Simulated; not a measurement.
Al(111) + 4 layers Pt(111) / 5.0 Å vacuum / Al(111): current against voltage. The cell holds 26 atoms: 22 Al and 4 Pt. Cell: a = 2.862 Å, b = 2.862 Å, c = 74.349 Å, α = 90.0°, β = 90.0°, γ = 120.0°. It derives from Al and Pt. Regions: left lead, 15 atoms (11 Al and 4 Pt); right lead, 11 atoms (11 Al). Vacuum lies along c. The calculation used plane-wave DFT, PBE, PAW files; density and current solved under bias between two reservoirs (Landauer), atoms on ideal sites (and 2 further levels or steps), with cutoff 420 eV, 8×8×1 k-mesh, Fermi-Dirac occupations, smearing width 0.1 eV, lead face Al(111), overlayer Pt(111), overlayer layers 4, gap 5 A, plane to plane in one of its runs. The conductance at 0 V is 6.4e13 S/m², the current density at -1 V is -4.88e13 A/m² and the current density at -0.5 V is -2.67e13 A/m². The current density at 0.5 V is 3.76e13 A/m² and the current density at 1 V is 7.05e13 A/m². The voltage drop at 1 V is 0.965 V. It took 2 runs, 11 min in all on 4 threads of Arm Neoverse V2, shared host (the runs of this entry). The junction passes 7.1e13 A/m² at 1 V and has a conductance of 6.4e13 S/m² at 0 V. With 0.059 G0 per surface cell the junction lies between tunnelling and contact. The program's warnings: xc potential rough in thin density. Spin-orbit coupling is left out, which matters for Pt.

[Hosts, paths, dates, database ids (printed as entryN), source tags and the programs' standing remarks are cut or masked in the printed files.]
